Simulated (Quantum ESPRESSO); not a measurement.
# SrTiO3, cubic perovskite type, strained in the (001) plane: a series in biaxial strain in the plane, part 6 of 8

Wanted: a table for SrTiO3, cubic perovskite type, strained in the (001) plane against biaxial strain in the plane, and what can be fitted to it.

Quantum ESPRESSO 7.5; plane-wave DFT, PBE, GBRV ultrasoft pseudopotentials.

So far. Step 3 (Relaxing cell and ions, -4 %):  The last row is no step: it is a fresh SCF in the final cell with a new plane-wave basis, -2 meV from the row before. Step 6 (Variable-cell relaxation, -3 %):  The last row is no step: it is a fresh SCF in the final cell with a new plane-wave basis, -2 meV from the row before.

## 9. Variable-cell relaxation, 3 %

Input file m7.relax.in:

```
&control
  prefix = 'm7.relax'
  outdir = './out'
  pseudo_dir = './pseudo'
  nstep = 40
  forc_conv_thr = 0.001
  calculation = 'vc-relax'
/
&system
  ibrav = 0
  nat = 5
  ntyp = 3
  ecutwfc = 50
  ecutrho = 250
  occupations = 'fixed'
/
&electrons
  conv_thr = 1e-10
  mixing_beta = 0.6
  electron_maxstep = 120
/
&ions
/
&cell
  cell_dofree = 'z'
  press_conv_thr = 0.3
/
ATOMIC_SPECIES
  Sr  87.6200  sr_pbe_v1.uspp.F.UPF
  O   15.9990  o_pbe_v1.2.uspp.F.UPF
  Ti  47.8670  ti_pbe_v1.4.uspp.F.UPF
CELL_PARAMETERS angstrom
  4.05492838010000 0.00000000000000 0.00000000000000
  0.00000000000000 4.05492838010000 0.00000000000000
  0.00000000000000 0.00000000000000 3.93682367000000
ATOMIC_POSITIONS crystal
  Sr  0.000000000000 0.000000000000 0.000000000000
  O   0.500000000000 0.500000000000 0.000000000000
  Ti  0.500000000000 0.500000000000 0.500000000000
  O   0.500000000000 0.000000000000 0.500000000000
  O   0.000000000000 0.500000000000 0.500000000000
K_POINTS automatic
  6 6 6 0 0 0
```

The run is started by

```sh
$ OMP_NUM_THREADS=1 mpirun -n 4 pw.x -nk 4 -in m7.relax.in > m7.relax.out
```

The log of the run:

```text
[banner, memory and clock lines left out]
Program PWSCF v.7.5 starts
[...]
Message from routine setup:
[...]
number of electrons       =        40.00
     number of Kohn-Sham states=           20
     kinetic-energy cutoff     =      50.0000  Ry
     charge density cutoff     =     250.0000  Ry
[...]
number of k points=    40
[...]
Dense  grid:    29117 G-vectors     FFT dimensions: (  40,  40,  40)
[...]
negative rho (up, down):  6.546E-02 0.000E+00
     Starting wfcs are   35 randomized atomic wfcs
[...]
negative rho (up, down):  6.417E-02 0.000E+00
[...]
estimated scf accuracy    <       1.01443114 Ry
[...]
negative rho (up, down):  6.411E-02 0.000E+00
[...]
estimated scf accuracy    <       7.59278118 Ry
[...]
negative rho (up, down):  6.520E-02 0.000E+00
[...]
estimated scf accuracy    <       0.20077979 Ry
[...]
negative rho (up, down):  6.601E-02 0.000E+00
[...]
estimated scf accuracy    <       0.09371648 Ry
[...]
negative rho (up, down):  6.628E-02 0.000E+00
[...]
estimated scf accuracy    <       0.00141494 Ry
[...]
negative rho (up, down):  6.625E-02 0.000E+00
[...]
estimated scf accuracy    <       0.00316350 Ry
[...]
negative rho (up, down):  6.624E-02 0.000E+00
[...]
estimated scf accuracy    <       0.00008151 Ry
[...]
negative rho (up, down):  6.623E-02 0.000E+00
[...]
estimated scf accuracy    <       0.00001710 Ry
[...]
negative rho (up, down):  6.623E-02 0.000E+00
[...]
estimated scf accuracy    <       0.00001337 Ry
[...]
negative rho (up, down):  6.623E-02 0.000E+00
[...]
estimated scf accuracy    <       0.00000063 Ry
[...]
negative rho (up, down):  6.622E-02 0.000E+00
[...]
estimated scf accuracy    <       0.00000023 Ry
[...]
negative rho (up, down):  6.622E-02 0.000E+00
[...]
estimated scf accuracy    <       0.00000005 Ry
[...]
negative rho (up, down):  6.622E-02 0.000E+00
[...]
estimated scf accuracy    <          3.5E-09 Ry
[...]
negative rho (up, down):  6.622E-02 0.000E+00
[...]
estimated scf accuracy    <          9.4E-10 Ry
[...]
negative rho (up, down):  6.622E-02 0.000E+00
[...]
highest occupied level (ev):     8.9422
!    total energy              =    -287.00579344 Ry
     estimated scf accuracy    <          7.5E-11 Ry
[...]
one-electron contribution =     -85.42579970 Ry
     hartree contribution      =      63.29568439 Ry
     xc contribution           =     -58.23985129 Ry
     ewald contribution        =    -206.63582684 Ry
     convergence has been achieved in  15 iterations
     negative rho (up, down):  6.622E-02 0.000E+00
[...]
Total force =     0.000000     Total SCF correction =     0.000000
[...]
negative rho (up, down):  6.622E-02 0.000E+00
[...]
negative rho (up, down):  6.635E-02 0.000E+00
[...]
negative rho (up, down):  6.633E-02 0.000E+00
[...]
estimated scf accuracy    <       0.00005448 Ry
[...]
negative rho (up, down):  6.633E-02 0.000E+00
[...]
estimated scf accuracy    <       0.00005015 Ry
[...]
negative rho (up, down):  6.633E-02 0.000E+00
[...]
estimated scf accuracy    <       0.00000428 Ry
[...]
negative rho (up, down):  6.633E-02 0.000E+00
[...]
estimated scf accuracy    <       0.00000454 Ry
[...]
negative rho (up, down):  6.633E-02 0.000E+00
[...]
estimated scf accuracy    <       0.00000080 Ry
[...]
negative rho (up, down):  6.634E-02 0.000E+00
[...]
estimated scf accuracy    <       0.00000025 Ry
[...]
negative rho (up, down):  6.634E-02 0.000E+00
[...]
estimated scf accuracy    <       0.00000003 Ry
[...]
negative rho (up, down):  6.634E-02 0.000E+00
[...]
estimated scf accuracy    <       0.00000004 Ry
[...]
negative rho (up, down):  6.635E-02 0.000E+00
[...]
highest occupied level (ev):     9.0620
!    total energy              =    -287.00684405 Ry
     estimated scf accuracy    <          2.5E-11 Ry
[...]
one-electron contribution =     -84.57602744 Ry
     hartree contribution      =      63.06486959 Ry
     xc contribution           =     -58.26798889 Ry
     ewald contribution        =    -207.22769732 Ry
     convergence has been achieved in   9 iterations
     negative rho (up, down):  6.635E-02 0.000E+00
[...]
Total force =     0.000000     Total SCF correction =     0.000000
[...]
negative rho (up, down):  6.635E-02 0.000E+00
[...]
negative rho (up, down):  6.646E-02 0.000E+00
[...]
negative rho (up, down):  6.644E-02 0.000E+00
[...]
estimated scf accuracy    <       0.00005572 Ry
[...]
negative rho (up, down):  6.644E-02 0.000E+00
[...]
estimated scf accuracy    <       0.00005552 Ry
[...]
negative rho (up, down):  6.644E-02 0.000E+00
[...]
estimated scf accuracy    <       0.00000356 Ry
[...]
negative rho (up, down):  6.644E-02 0.000E+00
[...]
estimated scf accuracy    <       0.00000621 Ry
[...]
negative rho (up, down):  6.645E-02 0.000E+00
[...]
estimated scf accuracy    <       0.00000090 Ry
[...]
negative rho (up, down):  6.645E-02 0.000E+00
[...]
estimated scf accuracy    <       0.00000005 Ry
[...]
negative rho (up, down):  6.646E-02 0.000E+00
[...]
estimated scf accuracy    <       0.00000003 Ry
[...]
negative rho (up, down):  6.646E-02 0.000E+00
[...]
estimated scf accuracy    <          1.4E-09 Ry
[...]
negative rho (up, down):  6.646E-02 0.000E+00
[...]
estimated scf accuracy    <          1.0E-09 Ry
[...]
negative rho (up, down):  6.646E-02 0.000E+00
[...]
estimated scf accuracy    <          2.8E-10 Ry
[...]
negative rho (up, down):  6.646E-02 0.000E+00
[...]
estimated scf accuracy    <          4.0E-11 Ry
[...]
negative rho (up, down):  6.646E-02 0.000E+00
[...]
estimated scf accuracy    <          3.7E-11 Ry
[...]
negative rho (up, down):  6.646E-02 0.000E+00
[...]
estimated scf accuracy    <          1.2E-11 Ry
[...]
negative rho (up, down):  6.646E-02 0.000E+00
[...]
highest occupied level (ev):     9.1799
!    total energy              =    -287.00715202 Ry
     estimated scf accuracy    <          3.2E-13 Ry
[...]
one-electron contribution =     -83.75165715 Ry
     hartree contribution      =      62.84550323 Ry
     xc contribution           =     -58.29644386 Ry
     ewald contribution        =    -207.80455424 Ry
     convergence has been achieved in  14 iterations
     negative rho (up, down):  6.646E-02 0.000E+00
[...]
Total force =     0.000000     Total SCF correction =     0.000000
[...]
negative rho (up, down):  6.646E-02 0.000E+00
[...]
negative rho (up, down):  6.645E-02 0.000E+00
[...]
negative rho (up, down):  6.645E-02 0.000E+00
[...]
estimated scf accuracy    <       0.00000049 Ry
[...]
negative rho (up, down):  6.645E-02 0.000E+00
[...]
estimated scf accuracy    <       0.00000032 Ry
[...]
negative rho (up, down):  6.645E-02 0.000E+00
[...]
estimated scf accuracy    <       0.00000007 Ry
[...]
negative rho (up, down):  6.645E-02 0.000E+00
[...]
estimated scf accuracy    <       0.00000002 Ry
[...]
negative rho (up, down):  6.645E-02 0.000E+00
[...]
estimated scf accuracy    <          1.3E-09 Ry
[...]
negative rho (up, down):  6.645E-02 0.000E+00
[...]
estimated scf accuracy    <          7.2E-10 Ry
[...]
negative rho (up, down):  6.645E-02 0.000E+00
[...]
estimated scf accuracy    <          2.8E-11 Ry
[...]
negative rho (up, down):  6.645E-02 0.000E+00
[...]
estimated scf accuracy    <          1.0E-11 Ry
[...]
negative rho (up, down):  6.645E-02 0.000E+00
[...]
highest occupied level (ev):     9.1688
!    total energy              =    -287.00715514 Ry
     estimated scf accuracy    <          4.6E-13 Ry
[...]
one-electron contribution =     -83.82882028 Ry
     hartree contribution      =      62.86583832 Ry
     xc contribution           =     -58.29373032 Ry
     ewald contribution        =    -207.75044286 Ry
     convergence has been achieved in   9 iterations
     negative rho (up, down):  6.645E-02 0.000E+00
[...]
Total force =     0.000000     Total SCF correction =     0.000000
[...]
negative rho (up, down):  6.645E-02 0.000E+00
[...]
number of electrons       =        40.00
     number of Kohn-Sham states=           20
     kinetic-energy cutoff     =      50.0000  Ry
     charge density cutoff     =     250.0000  Ry
[...]
number of k points=    40
[...]
Dense  grid:    28701 G-vectors     FFT dimensions: (  40,  40,  40)
[...]
negative rho (up, down):  6.570E-02 0.000E+00
     Starting wfcs are   35 randomized atomic wfcs
[...]
negative rho (up, down):  6.409E-02 0.000E+00
[...]
estimated scf accuracy    <       0.94760566 Ry
[...]
negative rho (up, down):  6.423E-02 0.000E+00
[...]
estimated scf accuracy    <       5.65166703 Ry
[...]
negative rho (up, down):  6.553E-02 0.000E+00
[...]
estimated scf accuracy    <       0.19023080 Ry
[...]
negative rho (up, down):  6.636E-02 0.000E+00
[...]
estimated scf accuracy    <       0.08759625 Ry
[...]
negative rho (up, down):  6.658E-02 0.000E+00
[...]
estimated scf accuracy    <       0.00049186 Ry
[...]
negative rho (up, down):  6.652E-02 0.000E+00
[...]
estimated scf accuracy    <       0.00377877 Ry
[...]
negative rho (up, down):  6.650E-02 0.000E+00
[...]
estimated scf accuracy    <       0.00009625 Ry
[...]
negative rho (up, down):  6.647E-02 0.000E+00
[...]
estimated scf accuracy    <       0.00001168 Ry
[...]
negative rho (up, down):  6.647E-02 0.000E+00
[...]
estimated scf accuracy    <       0.00002843 Ry
[...]
negative rho (up, down):  6.646E-02 0.000E+00
[...]
estimated scf accuracy    <       0.00000013 Ry
[...]
negative rho (up, down):  6.645E-02 0.000E+00
[...]
estimated scf accuracy    <          3.1E-09 Ry
[...]
negative rho (up, down):  6.645E-02 0.000E+00
[...]
estimated scf accuracy    <          5.9E-09 Ry
[...]
negative rho (up, down):  6.645E-02 0.000E+00
[...]
estimated scf accuracy    <          1.4E-11 Ry
[...]
negative rho (up, down):  6.645E-02 0.000E+00
[...]
estimated scf accuracy    <          3.4E-12 Ry
[...]
negative rho (up, down):  6.645E-02 0.000E+00
[...]
estimated scf accuracy    <          1.1E-12 Ry
[...]
negative rho (up, down):  6.645E-02 0.000E+00
[...]
highest occupied level (ev):     9.1688
!    total energy              =    -287.00706023 Ry
     estimated scf accuracy    <          5.4E-14 Ry
[...]
one-electron contribution =     -83.82870744 Ry
     hartree contribution      =      62.86579268 Ry
     xc contribution           =     -58.29370261 Ry
     ewald contribution        =    -207.75044286 Ry
     convergence has been achieved in  16 iterations
     negative rho (up, down):  6.645E-02 0.000E+00
[...]
Total force =     0.000000     Total SCF correction =     0.000000
[...]
negative rho (up, down):  6.645E-02 0.000E+00
[...]
```

The job ended after 77 s (4 MPI ranks of Intel Xeon at 2.70GHz, shared host; peak memory 0.42 GiB; 5.1 min of CPU time).

Step by step:

| step | energy less that of the first step (eV) | largest force (eV/Å) | volume (Å³) |
| --- | --- | --- | --- |
| 1 | 0.0000 | 0.0000 | 64.73 |
| 2 | -0.0143 | 0.0000 | 64.15 |
| 3 | -0.0185 | 0.0000 | 63.59 |
| 4 | -0.0185 | 0.0000 | 63.64 |
| 5 | -0.0172 | 0.0000 | 63.64 |

| conventional cell, symmetrised | before | after | change |
| --- | --- | --- | --- |
| a (Å) | 4.055 | 4.055 | -0.0 % |
| b (Å) | 4.055 | 4.055 | -0.0 % |
| c (Å) | 3.937 | 3.870 | -1.7 % |
| volume (Å³/atom) | 12.95 | 12.73 | -1.7 % |

 The last row is no step: it is a fresh SCF in the final cell with a new plane-wave basis, +1 meV from the row before.

Read from the output:

- free energy: -3904.9300 eV
- valence top, on the run's zero: 9.169 eV

## 10. Self-consistent run, 3 %

Input file m7.scf.in:

```
&control
  prefix = 'm7.scf'
  outdir = './out'
  pseudo_dir = './pseudo'
  calculation = 'scf'
  tprnfor = .true.
/
&system
  ibrav = 0
  nat = 5
  ntyp = 3
  ecutwfc = 40
  ecutrho = 200
  occupations = 'fixed'
  nbnd = 24
/
&electrons
  conv_thr = 1e-09
  mixing_beta = 0.6
  electron_maxstep = 120
/
ATOMIC_SPECIES
  Sr  87.6200  sr_pbe_v1.uspp.F.UPF
  O   15.9990  o_pbe_v1.2.uspp.F.UPF
  Ti  47.8670  ti_pbe_v1.4.uspp.F.UPF
CELL_PARAMETERS angstrom
  4.05492838000000 0.00000000000000 0.00000000000000
  0.00000000000000 4.05492838000000 0.00000000000000
  0.00000000000000 0.00000000000000 3.87046326500000
ATOMIC_POSITIONS crystal
  Sr  0.000000000000 0.000000000000 0.000000000000
  O   0.500000000000 0.500000000000 0.000000000000
  Ti  0.500000000000 0.500000000000 0.500000000000
  O   0.500000000000 0.000000000000 0.500000000000
  O   0.000000000000 0.500000000000 0.500000000000
K_POINTS automatic
  6 6 6 0 0 0
```

The run is started by

```sh
$ OMP_NUM_THREADS=1 mpirun -n 4 pw.x -nk 4 -in m7.scf.in > m7.scf.out
```

The log of the run:

```text
[banner, memory and clock lines left out]
Program PWSCF v.7.5 starts
[...]
Message from routine setup:
[...]
number of electrons       =        40.00
     number of Kohn-Sham states=           24
     kinetic-energy cutoff     =      40.0000  Ry
     charge density cutoff     =     200.0000  Ry
[...]
number of k points=    40
[...]
Dense  grid:    20549 G-vectors     FFT dimensions: (  36,  36,  36)
[...]
negative rho (up, down):  6.457E-02 0.000E+00
     Starting wfcs are   35 randomized atomic wfcs
[...]
negative rho (up, down):  6.337E-02 0.000E+00
[...]
estimated scf accuracy    <       0.97614001 Ry
[...]
negative rho (up, down):  6.322E-02 0.000E+00
[...]
estimated scf accuracy    <       7.27205592 Ry
[...]
negative rho (up, down):  6.436E-02 0.000E+00
[...]
estimated scf accuracy    <       0.22597902 Ry
[...]
negative rho (up, down):  6.517E-02 0.000E+00
[...]
estimated scf accuracy    <       0.07696718 Ry
[...]
negative rho (up, down):  6.536E-02 0.000E+00
[...]
estimated scf accuracy    <       0.00266821 Ry
[...]
negative rho (up, down):  6.536E-02 0.000E+00
[...]
estimated scf accuracy    <       0.00016939 Ry
[...]
negative rho (up, down):  6.534E-02 0.000E+00
[...]
estimated scf accuracy    <       0.00012602 Ry
[...]
negative rho (up, down):  6.535E-02 0.000E+00
[...]
estimated scf accuracy    <       0.00000467 Ry
[...]
negative rho (up, down):  6.535E-02 0.000E+00
[...]
estimated scf accuracy    <       0.00000344 Ry
[...]
negative rho (up, down):  6.535E-02 0.000E+00
[...]
estimated scf accuracy    <       0.00000006 Ry
[...]
negative rho (up, down):  6.535E-02 0.000E+00
[...]
estimated scf accuracy    <       0.00000001 Ry
[...]
negative rho (up, down):  6.534E-02 0.000E+00
[...]
highest occupied, lowest unoccupied level (ev):     9.1694   10.8651
!    total energy              =    -287.00605643 Ry
     estimated scf accuracy    <          7.6E-10 Ry
[...]
one-electron contribution =     -83.82813630 Ry
     hartree contribution      =      62.86605644 Ry
     xc contribution           =     -58.29353370 Ry
     ewald contribution        =    -207.75044286 Ry
     convergence has been achieved in  12 iterations
     negative rho (up, down):  6.534E-02 0.000E+00
[...]
Total force =     0.000000     Total SCF correction =     0.000000
[...]
```

The job ended after 9.6 s (4 MPI ranks; peak memory 0.34 GiB; 37 s of CPU time).

Numbers from this step:

```
free energy                          : -3904.9163 eV
conduction bottom, on the run's zero : 10.87 eV
gap by band count                    : 1.696 eV
```

## 11. Complex band structure, 3 %

Input file m7.cbs.in:

```
&inputcond
  outdir = './out'
  prefixl = 'm7.scf'
  band_file = 'm7.cbs'
  ikind = 0
  ewind = 4.0
  epsproj = 1e-05
  nz1 = 7
  energy0 = 4.5
  denergy = -0.1
/
3
  0.00000000 0.00000000 1.00000000
  0.50000000 0.00000000 1.00000000
  0.50000000 0.50000000 1.00000000
56
```

The run is started by

```sh
$ OMP_NUM_THREADS=1 mpirun -n 4 pwcond.x -in m7.cbs.in > m7.cbs.out
```

The log of the run:

```text
[banner, memory and clock lines left out]
Program PWCOND v.7.5 starts
[citation notice left out]

[...]
./out/m7.scf.save/

[...]
negative rho (up, down):  6.534E-02 0.000E+00
     Reading collected, re-writing distributed wavefunctions

===== INPUT FILE containing the left lead =====

     GEOMETRY:

     lattice parameter (alat)  =       7.6627  a.u.
     the volume                =     429.4632 (a.u.)^3
     the cross section         =      58.7170 (a.u.)^2
     l of the unit cell        =       0.9545 (alat)
[...]
Right moving states:
   k1(2pi/a)   k2(2pi/a)   E-Ef (eV)
   0.1897006  -0.0000000  -0.9000000
   0.1897006  -0.0000000  -0.9000000
 Left moving states:
   k1(2pi/a)   k2(2pi/a)   E-Ef (eV)
  -0.1897007  -0.0000000  -0.9000000
  -0.1897007  -0.0000000  -0.9000000

---  E-Ef =   -1.0000000  k =    0.5000000   0.5000000
---  ie =         56  ik =          3
 Nchannels of the left tip =            2
 Right moving states:
   k1(2pi/a)   k2(2pi/a)   E-Ef (eV)
   0.1700846  -0.0000000  -1.0000000
   0.1700846  -0.0000000  -1.0000000
 Left moving states:
   k1(2pi/a)   k2(2pi/a)   E-Ef (eV)
  -0.1700846  -0.0000000  -1.0000000
  -0.1700846  -0.0000000  -1.0000000

[...]
```

Run time: 3 min. Hardware: 4 MPI ranks; peak memory 0.32 GiB; 12 min of CPU time.

K across = (0, 0) in the cell's reciprocal vectors; values within 0.0025 1/Å of each other count once, columns are sorted by size at each energy, a dash where no further value was kept. The Im kz of the slowest decaying states by energy, zero at the highest filled level of the SCF mesh:

| energy (eV) | decay 1 (Å⁻¹) | decay 2 (Å⁻¹) | decay 3 (Å⁻¹) |
| --- | --- | --- | --- |
| -1.00 | 0.143 | 0.439 | 0.527 |
| -0.90 | 0.136 | 0.191 | 0.412 |
| -0.70 | 0.251 | 0.267 | 0.464 |
| -0.60 | 0.287 | 0.307 | 0.471 |
| -0.40 | 0.34 | 0.405 | 0.483 |
| -0.30 | 0.078 | 0.147 | 0.361 |
| -0.10 | 0.14 | 0.217 | 0.395 |
| 0.00 | 0.16 | 0.233 | 0.408 |
| 0.20 | 0.191 | 0.25 | 0.431 |
| 0.30 | 0.203 | 0.254 | 0.441 |
| 0.50 | 0.223 | 0.256 | 0.457 |
| 0.60 | 0.231 | 0.255 | 0.464 |
| 0.80 | 0.245 | 0.476 | 0.52 |
| 0.90 | 0.24 | 0.25 | 0.48 |
| 1.10 | 0.222 | 0.259 | 0.488 |
| 1.20 | 0.21 | 0.263 | 0.491 |
| 1.40 | 0.177 | 0.269 | 0.495 |
| 1.50 | 0.155 | 0.27 | 0.496 |
| 1.70 | 0.083 | 0.273 | 0.498 |
| 1.80 | 0.273 | 0.498 | 0.511 |
| 2.00 | 0.273 | 0.391 | 0.497 |
| 2.10 | 0.272 | 0.487 | 0.496 |
| 2.30 | 0.269 | 0.493 | 0.601 |
| 2.40 | 0.266 | 0.49 | 0.6 |
| 2.60 | 0.259 | 0.48 | 0.486 |
| 2.70 | 0.255 | 0.475 | 0.483 |
| 2.90 | 0.244 | 0.463 | 0.475 |
| 3.00 | 0.238 | 0.457 | 0.471 |
| 3.20 | 0.222 | 0.443 | 0.461 |
| 3.30 | 0.212 | 0.435 | 0.455 |
| 3.50 | 0.187 | 0.418 | 0.443 |
| 3.60 | 0.172 | 0.409 | 0.436 |
| 3.80 | 0.102 | 0.13 | 0.389 |
| 3.90 | 0.098 | 0.161 | 0.378 |
| 4.10 | 0.235 | 0.353 | 0.394 |
| 4.20 | 0.263 | 0.34 | 0.384 |
| 4.40 | 0.308 | 0.357 | 0.361 |
| 4.50 | 0.289 | 0.33 | 0.342 |

(Part 6 of 8 ends here.)

[Logs are printed without paths, hosts, clocks, repeated set-up lines and the standing remarks that a program may print on its own settings, such as how far it seeks lower states.]

[Hosts, paths, dates, database ids (printed as entryN), source tags and the programs' standing remarks are cut or masked in the printed files.]

[Maps of the electrostatic potential energy from the unnamed code leave out the sawtooth potential of an applied field or a dipole correction, so their vacuum need not be flat; planar profiles and work functions include it.]
